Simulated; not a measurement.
# Ca2EuS3 (Eu on 33 % of the Ca sites, one arrangement): spectral function in the small cell's zone, part 2 of 3

Wanted: the spectral function A(k,E) of Ca2EuS3 (Eu on 33 % of the Ca sites, one arrangement) along the parent's path. Spin–orbit coupling is left out of the bands unless a step names it.

DFT, PBE+U, plane-wave PAW, default files, scalar-relativistic.

So far, gap on the k-mesh (eV): step 2 (relaxing the atoms) 1.45.

The structure was built from a prototype and need not be the compound's stable phase.

### 3. Unfolding onto the small cell

The supercell folds the bands of 6 small cells together. Projecting each state on the small cell's wave vectors undoes that and gives the initial-state part of what angle-resolved photoemission maps, without matrix elements.

Input file input.yaml:

```yaml
crystal:
  lattice:
    - [2.8938125, -2.8938125, -5.787625]
    - [2.8938125, 5.787625, 2.8938125]
    - [2.8938125, -2.8938125, 5.787625]
  atoms:
    - { symbol: Ca, position: [0.6663445271, 0.3326890543, 0.0] }
    - { symbol: Ca, position: [0.4991670205, -0.0016659591, 0.5] }
    - { symbol: Ca, position: [0.8336554729, 0.6673109457, 0.5] }
    - { symbol: Ca, position: [0.0008329795, 0.0016659591, 0.0] }
    - { symbol: Eu, position: [0.3323498249, 0.6646996497, 0.0], spin: 7.0 }
    - { symbol: Eu, position: [0.1676501751, 0.3353003503, 0.5], spin: 7.0 }
    - { symbol: S, position: [0.75, 0.0, 0.25] }
    - { symbol: S, position: [0.5967288428, 0.6735603799, 0.7499024765] }
    - { symbol: S, position: [0.9032711572, 0.3264396201, 0.7500975235] }
    - { symbol: S, position: [0.0768315371, 0.6735603799, 0.2500975235] }
    - { symbol: S, position: [0.4231684629, 0.3264396201, 0.2499024765] }
    - { symbol: S, position: [0.25, 0.0, 0.75] }
magnetization:
  spin_polarized: true
kpoints:
  mp_grid: { grid: [4, 4, 4] }
scf:
  occupations: { method: fermi_dirac, width: 0.02 }
  n_extra_bands: 16
hamiltonian:
  xc: pbe
  pseudopotentials: { kind: paw }
  hubbard: [{ species: Eu, l: f, u_eff: 6 }]
output:
  forces: true
  stress: true
  efg: { contact_densities: true }
  dos:
    projected: true
    de: 0.05
    e_range: [-30, 12]
    method: { smearing: { sigma: 0.1, scheme: gaussian } }
  eigenstates:
    kpoints:
      - [0.0, 0.0, 0.0]
      - [-0.05, 0.1, -0.05]
      - [-0.1, 0.2, -0.1]
      - [-0.15, 0.3, -0.15]
      - [-0.2, 0.4, -0.2]
      - [-0.25, 0.5, -0.25]
      # [... 33 more points ...]
      - [-0.375, 0.125, -0.375]
      - [-0.4375, 0.0625, -0.4375]
    e_range: [-9.0, 7.0]
    unfold: { supercell_matrix: [[-2, 0, 1], [1, 0, 1], [0, 2, -1]] }
```

Run with:

```sh
$ dft run input.yaml --threads 8 --pin off --max-ram 12288MiB --backend cpu --events-out ev --progress --plain --runs-dir out
```

Numbers of over 12 decimals in the logs are rounded to 6 here.

The log of the run:

```text
[...]
Eu: output.efg is read without spin–orbit coupling, which moves field gradients at and beside such atoms by some per cent and up to a factor of two; PAW files take it under magnetization.noncollinear and magnetization.spin_orbit
[...]
Crystal: 12 atoms, lattice volume = 290.799 Å³
Basis set: ecut = 420 eV, 5695 PW (Γ), exchange–correlation on 96×96×96 points (8 copies of the dense FFT grid, shifted against one another)
Bands: 79, of which v1, the nominal top of the filled ones, is band 55 counted from 1 (54 counted from 0)
Symmetry: 4 space group operations
[...]
k-points: 24 of 64
[...]
SCF iter   1: F=—  HF=-30236.715472 eV  |F-HF|=—  |Δ(HF+E_count)|=         —  Δρ=3.44e-2 (↑3.44e-2 ↓2.56e-2)  dr2=9.58e0  dr2_m=9.17e-1  M=13.985 μB ∫|m|=14.117 μB  β_m=0.30  ethr=3.10e-3  ⟨swp⟩=11.5  Hψ=22771  notcnv=0  defer=223
[...]
SCF iter   8: F=—  HF=-30238.144985 eV  |F-HF|=—  |Δ(HF+E_count)|=   5.77e-5  Δρ=4.12e-5 (↑4.12e-5 ↓2.48e-5)  dr2=1.13e-5  dr2_m=9.04e-7  M=14.000 μB ∫|m|=14.309 μB  β_m=0.95  ethr=2.36e-7  ⟨swp⟩=3.3  Hψ=6680  notcnv=0  defer=5
Bands: 71, of which v1, the nominal top of the filled ones, is band 55 counted from 1 (54 counted from 0)
[...]
SCF iter   1: F=—  HF=-30238.144992 eV  |F-HF|=—  |Δ(HF+E_count)|=         —  Δρ=6.20e-5 (↑6.20e-5 ↓2.46e-5)  dr2=1.85e-5  dr2_m=2.51e-6  M=14.000 μB ∫|m|=14.309 μB  ethr=1.18e-8  ⟨swp⟩=5.6  Hψ=38984  notcnv=0  defer=1
iteration 1: the SCF starts in the orbital order of the open f shells that the search before it chose, by its bands or by converging an SCF in each of two, with that order's moments; no other order was found more than 0.2 meV higher (one found slightly lower counts as degenerate)
[...]
SCF iter   2: F=—  HF=-30238.145024 eV  |F-HF|=—  |Δ(HF+E_count)|=         —  Δρ=9.03e-5 (↑9.03e-5 ↓2.56e-5)  dr2=4.87e-5  dr2_m=3.48e-6  M=14.000 μB ∫|m|=14.310 μB  β_m=0.30  ethr=1.18e-8  ⟨swp⟩=3.5  Hψ=7547  notcnv=0
[...]
SCF iter   6: F=-30238.145005 eV  HF=-30238.145005 eV  |F-HF|=2.14e-9  |Δ(HF+E_count)|=   1.46e-8  Δρ=7.59e-7 (↑7.59e-7 ↓2.69e-7)  dr2=3.55e-9  dr2_m=2.43e-10  M=14.000 μB ∫|m|=14.310 μB  ethr=2.79e-11  ⟨swp⟩=2.4  Hψ=10418  notcnv=0
SCF 1 converged in 6 iterations: F = -30238.145005 eV  dr2 = 3.55e-9
[...]
NSCF: frozen V_eff on 41 k-points
SCF converged after 14 iterations (8 of them in the search for the orbital order of the open f shells)
Magnetization: 14.0000 μB (62.0000 up, 48.0000 down)
Absolute magnetization: 14.3104 μB (∫|ρ↑−ρ↓|, with the PAW one-centre terms)
[...]
Per-site moments (μB) at R_I (Å): [(0.00276586, 1.169939), (0.00270687, 1.172826), (0.00276586, 1.169939), (0.00270687, 1.172826), (6.837484, 1.197225), (6.837484, 1.197225), (-0.021903, 1.192545), (-0.021073, 1.169939), (-0.021073, 1.169939), (-0.021073, 1.169939), (-0.021073, 1.169939), (-0.021903, 1.192545)]
Free energy (F): -30238.145005 eV
[...]
Internal energy: -30238.145005 eV  (E = F + TS)
E sigma→0 (E₀):  -30238.145005 eV
Fermi energy:    8.050305 eV
[...]
--- Forces (eV/Å), atoms counted from 1 ---
  atom   1  Ca    -0.00181066    -0.00181066     0.00000000
  atom   2  Ca     0.01012916     0.01012916     0.00000000
  atom   3  Ca     0.00181066     0.00181066     0.00000000
  atom   4  Ca    -0.01012916    -0.01012916    -0.00000000
  atom   5  Eu     0.00264633     0.00264633     0.00000000
  atom   6  Eu    -0.00264633    -0.00264633     0.00000000
  atom   7  S      0.00000000     0.00000000     0.00000000
  atom   8  S     -0.02554497     0.00422112     0.01528570
  atom   9  S      0.02554497    -0.00422112    -0.01528570
  atom  10  S      0.00422112    -0.02554497    -0.01528570
  atom  11  S     -0.00422112     0.02554497     0.01528570
  atom  12  S      0.00000000    -0.00000000     0.00000000
  max |Σ_I F_I| component: 3.47e-18 eV/Å
--- Stress (GPa, compression-positive) ---
        0.618877       0.007363      -0.002822
        0.007363       0.618877       0.002822
       -0.002822       0.002822       0.480460
  P = ⅓ Tr σ = 0.5727 GPa (5.727 kbar)
--- PAW observables at the nuclei: V_zz in 10²¹ V/m², potentials from the cell's mean, atoms counted from 1 ---
  atom   1  Ca V_zz =    -0.774345   η = 0.2561   by run symmetry: allowed
            electrostatic potential = -2214.703102 V   contact ρ = 41253.417186 e/Å³   contact ρ_s (e/Å³): all electrons -0.056843, valence -0.052479
  atom   2  Ca V_zz =    +0.350667   η = 0.5894   by run symmetry: allowed
[...]
atom   3  Ca V_zz =    -0.774345   η = 0.2561   by run symmetry: allowed
[...]
atom   4  Ca V_zz =    +0.350667   η = 0.5894   by run symmetry: allowed
[...]
atom   5  Eu V_zz =    +2.219706   η = 0.0537   by run symmetry: allowed
[...]
atom   6  Eu V_zz =    +2.219706   η = 0.0537   by run symmetry: allowed
[...]
atom   7  S  V_zz =    -1.505034   η = 0.2472   by run symmetry: allowed
[...]
atom   8  S  V_zz =    +0.750950   η = 0.1371   by run symmetry: allowed
[...]
atom   9  S  V_zz =    +0.750950   η = 0.1371   by run symmetry: allowed
[...]
atom  10  S  V_zz =    +0.750950   η = 0.1371   by run symmetry: allowed
[...]
atom  11  S  V_zz =    +0.750950   η = 0.1371   by run symmetry: allowed
[...]
atom  12  S  V_zz =    -1.505034   η = 0.2472   by run symmetry: allowed
[...]
--- Band table (eV; the first three rows and the last of 48) ---
  k-point 0 ↑: bands = [... 51 lower, 6.6837, 6.6848, 6.6886, 6.7012, 6.7015, 6.7219, 6.7730, 6.8059, ... 12 higher]
  k-point 1 ↑: bands = [... 51 lower, 6.6763, 6.6911, 6.7001, 6.7190, 6.7352, 6.7544, 6.7582, 6.8206, ... 12 higher]
  k-point 2 ↑: bands = [... 51 lower, 6.6663, 6.6878, 6.6878, 6.7767, 6.7767, 6.8261, 6.8261, 6.8722, ... 12 higher]
  k-point 23 ↓: bands = [... 51 lower, 11.1771, 11.2428, 11.2447, 11.7872, 12.1508, 12.1638, 12.3166, 12.3646, ... 12 higher]
Occupation matrices written to <dir>
```

Elapsed: 20 s, on 8 threads of AMD EPYC 9B45 (Zen 5), shared host; peak memory 2.1 GiB.

In the SCF lines HF is the Harris–Foulkes energy and dr2 the Hartree energy of the density residual, in eV; the loop may stop once dr2 is under the threshold and the program's other checks hold. Hψ counts applications of the Hamiltonian.

Numbers from this step:

```yaml
pressure: 0.5727 GPa
zero_of_energy: valence-band maximum
share_of_occupied_states_in_no_projected_shell: 0.0114 of the occupied states in the window
```

A(k,E), total, spin up over k along the path and E. Zero: valence-band maximum.

Ten even steps from '0' (0.01 eV⁻¹) to '9' (4.19 eV⁻¹), each cell a mean:
```
573100000001014766753100012100
961000000010001379620000000100
112100000110000001000000000010
000121002100000000000000000010
000012221000000000000000000012
000000000000000000000000000000
110000000000000011000000000000
654333333211112456532111111123
555555555566666555556666666655
665433221111123566642111111112
123234455333454321345555432355
002211112444312100021122347731
000123222223221000002100122122
000000000000100000000222210000
000000000000000000000011000000
000000000000000000000000000000
000000000000000000000000000000
000000000000000000000000000000
000000000000000000000000000000
000000000000000000000000000000
000000000000000000000000000000
000000000000000000000000000000
```
Columns: k along the path (Å⁻¹) from 0 to 4.87 (not evenly spaced); rows upwards: E (eV) from -7.97 to 3.89.

A(k,E), total, spin dn over k along the path and E. Zero: valence-band maximum.

Ten even steps from '_' (0.00 eV⁻¹) to '@' (4.36 eV⁻¹), each cell a mean:
```
@@%%::________________..__..--##@@@@@@==::__________..______
==--::____________..::________..::==::..______________..____
____..::__________..____________________________________..__
________::::....::______________________________________....
__________..::::__________________________________________..
____________________________________________________________
____________________________________________________________
..________________________________..________________________
%%**--..______________________::**%%++..____________________
..----++++++++==--....____..==++--..==++--..____________::==
____::........::--------====::::______::--++++++==------==::
____..::........::====--::..::________..........::--**++::..
______..::::::........::::::..__________....____..::........
________________________..________________::::::::__________
____________________________________________..______________
____________________________________________________________
____________________________________________________________
____________________________________________________________
____________________________________________________________
____________________________________________________________
____________________________________________________________
____________________________________________________________
```
Columns: k along the path (Å⁻¹) from 0 to 4.87 (not evenly spaced); rows upwards: E (eV) from -7.97 to 3.89.

Peaks of A(k,E) at the labelled points: for each region the eleven nearest the zero at most, each over 6 % of that point's highest, and the highest may be left out; weight and spread sum the levels within three half widths or 0.3 eV, so near peaks share levels. Peaks of the spectral function:

| point | weight on | E (eV) | A (1/eV) | weight near the peak | rms spread of levels (eV) |
| --- | --- | --- | --- | --- | --- |
| Γ | total | -1.28 | 5.032 | 2.091 | 0.03 |
| Γ | total | -0.7 | 8.786 | 4.228 | 0.052 |
| Γ | total | -0.02 | 4.387 | 1.814 | 0.004 |
| Γ | total | 3.3 | 10.74 | 7.485 | 0.142 |
| Γ | total | 3.5 | 9.218 | 7.609 | 0.15 |
| X | total | -2.64 | 3.619 | 1.944 | 0.081 |
| X | total | -1.56 | 4.998 | 3.892 | 0.177 |
| X | total | -0.4 | 3.262 | 2.405 | 0.146 |
| X | total | 1.48 | 2.8 | 1.942 | 0.114 |
| X | total | 1.64 | 2.8 | 1.942 | 0.114 |
| U | total | -2.48 | 7.204 | 3.826 | 0.087 |
| U | total | -1.7 | 3.739 | 2.199 | 0.122 |
| U | total | -0.58 | 3.721 | 2.272 | 0.099 |
| U | total | 2.94 | 3.171 | 1.921 | 0.091 |
| K | total | -2.48 | 5.713 | 3.878 | 0.151 |
| K | total | -1.72 | 3.48 | 2.278 | 0.183 |
| K | total | -0.62 | 4.294 | 2.119 | 0.051 |
| K | total | 2.92 | 3.136 | 1.893 | 0.09 |
| L | total | -3.66 | 4.047 | 1.949 | 0.03 |
| L | total | -1.88 | 7.172 | 4.11 | 0.093 |
| L | total | -0.6 | 4.087 | 2.243 | 0.074 |
| W | total | -2.3 | 9.67 | 5.631 | 0.125 |
| W | total | -0.6 | 4.153 | 2.275 | 0.086 |

Edge weights, by row:

| state (among the solved points) | E (eV) | k1 | k2 | k3 | weight |
| --- | --- | --- | --- | --- | --- |
| valence top | 0 | 0 | 0 | 0 | 0.605 |
| valence top | 0 | 0.3333 | 0.8333 | 0.6667 | 0.146 |
| valence top | 0 | 0.6667 | 0.1667 | 0.3333 | 0.146 |
| valence top | 0 | 0.3333 | 0.3333 | 0.6667 | 0.05 |
| conduction bottom | 1.451 | 0.5 | 0 | 0.5 | 0.969 |
| conduction bottom | 1.451 | 0.1667 | 0.1667 | 0.8333 | 0.012 |
| conduction bottom | 1.451 | 0.8333 | 0.8333 | 0.1667 | 0.012 |

The DOS has structure finer than the step of the table below, so its rows give means over 1 eV, whole bins alone (the curve runs from -22.9 to 3.65 eV). Peaks (eV: height): total -21.0: 111, -11.2: 28.3, -1.8: 34.0, -0.7: 40.1; S 3p -2.9: 11.5, -1.8: 28.8; Eu 4f -0.7: 38.6; S 3s -11.2: 24.7; Eu 5d -11.3: 2.36, -2.0: 2.20, 2.2: 1.37, 2.9: 2.73.

* holds the states left over by the projection beside any projected weight of its own, shared among the starred shells. Table of DOS by E, zero at the valence-band maximum; means over each step; 7 of 12 lines; values in states/eV/cell:

| E (eV) | total | S 3p | Eu 4f | S 3s | Eu 5d | Ca 4s | Eu 6s |
| --- | --- | --- | --- | --- | --- | --- | --- |
| -22 | 0 | 0 | 0 | 0 | 0 | 0 | 0 |
| -21 | 24.0 | 0.143 | 6.5e-4 | 0.0484 | 0.0435 | 0.0193 | 0.0170 |
| -20 | 0 | 0 | 0 | 0 | 0 | 0 | 0 |
| -19 | 0 | 0 | 0 | 0 | 0 | 0 | 0 |
| -18 | 6.00 | 0.0672 | 2.7e-4 | 0.0429 | 0.0102 | 0.0162 | 0.00425 |
| -17 | 0 | 0 | 0 | 0 | 0 | 0 | 0 |
| -16 | 5.96 | 0.0985 | 2.8e-4 | 0.115 | 0.0165 | 0.0297 | 0.00773 |
| -15 | 0.0421 | 6.4e-4 | 0 | 1.9e-4 | 1.3e-4 | 4.0e-5 | 4.2e-5 |
| -14 | 0 | 0 | 0 | 0 | 0 | 0 | 0 |
| -13 | 0 | 0 | 0 | 0 | 0 | 0 | 0 |
| -12 | 1.15 | 0.00115 | 7.8e-4 | 0.810 | 0.0284 | 0.180 | 0.112 |
| -11 | 10.8 | 0.00928 | 0.0197 | 9.21 | 0.682 | 0.398 | 0.219 |
| -10 | 0 | 0 | 0 | 0 | 0 | 0 | 0 |
| -9 | 0 | 0 | 0 | 0 | 0 | 0 | 0 |
| -8 | 0 | 0 | 0 | 0 | 0 | 0 | 0 |
| -7 | 0 | 0 | 0 | 0 | 0 | 0 | 0 |
| -6 | 0 | 0 | 0 | 0 | 0 | 0 | 0 |
| -5 | 0 | 0 | 0 | 0 | 0 | 0 | 0 |
| -4 | 0.312 | 0.212 | 7.2e-4 | 9.3e-4 | 0.0398 | 0.0377 | 0.0169 |
| -3 | 10.1 | 7.74 | 0.0836 | 0.103 | 0.716 | 0.774 | 0.429 |
| -2 | 20.6 | 17.3 | 0.880 | 0.0769 | 1.24 | 0.121 | 0.0932 |
| -1 | 14.0 | 4.60 | 8.96 | 0.0181 | 0.204 | 0.0117 | 0.00747 |
| 0 | 4.97 | 0.804 | 4.04 | 0.0120 | 0.0402 | 0.00514 | 0.00282 |
| 1 | 0.0332 | 3.4e-4 | 0 | 0 | 0.0198 | 1.2e-4 | 6.3e-5 |
| 2 | 1.67 | 0.0760 | 0.00743 | 0.00102 | 0.820 | 0.00943 | 0.00336 |
| 3 | 4.82 | 0.258 | 0.0232 | 0.0348 | 1.89 | 0.0919 | 0.0273 |

Simulated valence spectra by photon energy, shown to 13 eV, since a deeper line would dwarf them at some energies; the 100 % can be that line's tail at the edge; this run's widths, added to any smearing of the DOS itself: Gaussian 0.35 eV, Lorentzian 0.2 eV. The intensity by binding energy, zero at the valence-band maximum; values in % of the maximum within 13 eV:

| binding energy (eV) | 21.2 eV | 100 eV | 1486.7 eV | 5950 eV | 9251.7 eV |
| --- | --- | --- | --- | --- | --- |
| -1.0 | 0.779 | 1.15 | 1.14 | 0.545 | 0.317 |
| -0.5 | 1.42 | 2.63 | 2.60 | 1.15 | 0.625 |
| 0.0 | 5.97 | 15.3 | 15.2 | 6.20 | 3.15 |
| 0.5 | 22.9 | 92.9 | 92.9 | 36.3 | 17.8 |
| 1.0 | 21.7 | 29.5 | 28.7 | 12.7 | 6.73 |
| 1.5 | 73.8 | 24.3 | 20.9 | 15.0 | 9.86 |
| 2.0 | 85.5 | 21.5 | 18.4 | 16.2 | 11.3 |
| 2.5 | 43.5 | 10.2 | 8.81 | 9.37 | 7.34 |
| 3.0 | 40.9 | 8.78 | 8.03 | 10.0 | 8.40 |
| 3.5 | 15.2 | 3.13 | 3.08 | 4.01 | 3.37 |
| 4.0 | 2.69 | 0.747 | 0.730 | 0.803 | 0.659 |
| 4.5 | 1.13 | 0.402 | 0.402 | 0.421 | 0.348 |
| 5.0 | 0.691 | 0.280 | 0.291 | 0.324 | 0.277 |
| 5.5 | 0.477 | 0.213 | 0.233 | 0.287 | 0.254 |
| 6.0 | 0.352 | 0.172 | 0.200 | 0.276 | 0.253 |
| 6.5 | 0.272 | 0.145 | 0.181 | 0.283 | 0.267 |
| 7.0 | 0.217 | 0.126 | 0.172 | 0.306 | 0.295 |
| 7.5 | 0.177 | 0.115 | 0.173 | 0.346 | 0.340 |
| 8.0 | 0.148 | 0.110 | 0.185 | 0.411 | 0.409 |
| 8.5 | 0.125 | 0.111 | 0.213 | 0.517 | 0.520 |
| 9.0 | 0.107 | 0.123 | 0.268 | 0.703 | 0.710 |
| 9.5 | 0.0930 | 0.157 | 0.388 | 1.07 | 1.09 |
| 10.0 | 0.0815 | 0.258 | 0.708 | 2.03 | 2.05 |
| 10.5 | - | 0.814 | 2.41 | 7.04 | 7.06 |
| 11.0 | - | 8.05 | 24.4 | 71.5 | 71.6 |
| 11.5 | - | 6.33 | 19.5 | 57.4 | 57.6 |
| 12.0 | - | 0.851 | 2.59 | 7.78 | 7.89 |
| 12.5 | - | 0.245 | 0.749 | 2.33 | 2.41 |

Maxima picked by a test of local sharpness, so broad peaks and shoulders can be missing; peaks within 0.45 eV of a curve's cut are left out. Valence peaks, by row:

| photon energy (eV) | binding energy (eV) | height (% of the maximum within 13 eV) | main shell | its share (%) |
| --- | --- | --- | --- | --- |
| 21.2 | 2.775 | 45.55 | S 3p | 80.53 |
| 21.2 | 1.775 | 100 | S 3p | 79.3 |
| 21.2 | 0.5755 | 23.92 | Eu 4f | 54.66 |
| 100 | 20.98 | 58.24 | Ca 3p | 99.48 |
| 100 | 11.23 | 11.15 | S 3s | 95.87 |
| 100 | 1.725 | 27.99 | S 3p | 64.32 |
| 100 | 0.5755 | 100 | Eu 4f | 97.9 |
| 1487 | 20.98 | 107.3 | Ca 3p | 99.43 |
| 1487 | 18.08 | 39.95 | Eu 5p | 98.6 |
| 1487 | 15.78 | 37.44 | Eu 5p | 98.15 |
| 1487 | 11.23 | 34.18 | S 3s | 93.88 |
| 1487 | 1.725 | 23.81 | S 3p | 53.58 |
| 1487 | 0.5755 | 100 | Eu 4f | 98.35 |
| 5950 | 20.98 | 119.3 | Ca 3p | 98.52 |
| 5950 | 18.08 | 212.1 | Eu 5p | 99.53 |
| 5950 | 15.78 | 198.5 | Eu 5p | 99.17 |
| 5950 | 11.23 | 100 | S 3s | 94.91 |
| 5950 | 2.825 | 10.76 | S 3p | 46.77 |
| 5950 | 1.775 | 19.02 | S 3p | 57.57 |
| 5950 | 0.5755 | 39.02 | Eu 4f | 95.12 |
| 9252 | 20.98 | 85.89 | Ca 3p | 97.88 |
| 9252 | 18.08 | 244.4 | Eu 5p | 99.64 |
| 9252 | 15.78 | 228.7 | Eu 5p | 99.3 |
| 9252 | 11.23 | 100 | S 3s | 95.14 |
| 9252 | 2.875 | 8.943 | S 3p | 36.67 |
| 9252 | 1.775 | 12.97 | S 3p | 56.09 |
| 9252 | 0.5755 | 19.08 | Eu 4f | 92.35 |

The intensity has structure finer than the step of the table below, so its rows give means over 1 eV, whole bins alone (the curve runs from -22.9 to 1.45 eV). Peaks (eV: height): S K-beta -1.9: 100.0; S K-beta, E along x -1.9: 99.8; S K-beta, E along y -1.9: 99.8; S K-beta, E along z -1.9: 100; S L2,3 -11.3: 99.5.

Shapes are the site's partial DOS without matrix elements, which overweights lines from ligand s bands. The intensity by emission energy less the core level's binding energy, zero at the valence-band maximum; means over each step; values in % of the unpolarised maximum:

| emission energy less the core level's binding energy (eV) | S K-beta | S K-beta, E along x | S K-beta, E along y | S K-beta, E along z | S L2,3 |
| --- | --- | --- | --- | --- | --- |
| -22 | 0.234 | 0.231 | 0.231 | 0.239 | 0.0534 |
| -21 | 0.686 | 0.676 | 0.676 | 0.706 | 0.401 |
| -20 | 0.276 | 0.273 | 0.273 | 0.282 | 0.0565 |
| -19 | 0.215 | 0.217 | 0.217 | 0.211 | 0.0763 |
| -18 | 0.405 | 0.415 | 0.415 | 0.386 | 0.363 |
| -17 | 0.263 | 0.267 | 0.267 | 0.254 | 0.105 |
| -16 | 0.536 | 0.549 | 0.549 | 0.509 | 0.924 |
| -15 | 0.332 | 0.340 | 0.340 | 0.317 | 0.267 |
| -14 | 0.193 | 0.194 | 0.194 | 0.191 | 0.129 |
| -13 | 0.207 | 0.207 | 0.207 | 0.207 | 0.469 |
| -12 | 0.261 | 0.260 | 0.260 | 0.265 | 24.6 |
| -11 | 0.331 | 0.327 | 0.327 | 0.339 | 70.8 |
| -10 | 0.377 | 0.376 | 0.376 | 0.378 | 3.77 |
| -9 | 0.486 | 0.486 | 0.486 | 0.487 | 0.207 |
| -8 | 0.670 | 0.670 | 0.670 | 0.671 | 0.0899 |
| -7 | 0.991 | 0.990 | 0.990 | 0.991 | 0.0514 |
| -6 | 1.64 | 1.64 | 1.64 | 1.64 | 0.0342 |
| -5 | 3.42 | 3.42 | 3.42 | 3.42 | 0.0265 |
| -4 | 13.7 | 13.7 | 13.7 | 13.7 | 0.118 |
| -3 | 52.0 | 52.0 | 52.0 | 52.1 | 0.882 |
| -2 | 91.5 | 91.3 | 91.3 | 91.8 | 0.769 |
| -1 | 50.2 | 50.3 | 50.3 | 49.9 | 0.267 |
| 0 | 12.2 | 12.3 | 12.3 | 12.0 | 0.122 |

(Part 2 of 3 ends here.)

[Logs are printed without paths, hosts, clocks, repeated set-up lines and the standing remarks that a program may print on its own settings, such as how far it seeks lower states.]

[Hosts, paths, dates, database ids (printed as entryN), source tags and the programs' standing remarks are cut or masked in the printed files.]

[Maps of the electrostatic potential energy from the program leave out the sawtooth potential of an applied field or a dipole correction, so their vacuum need not be flat; work functions include it.]
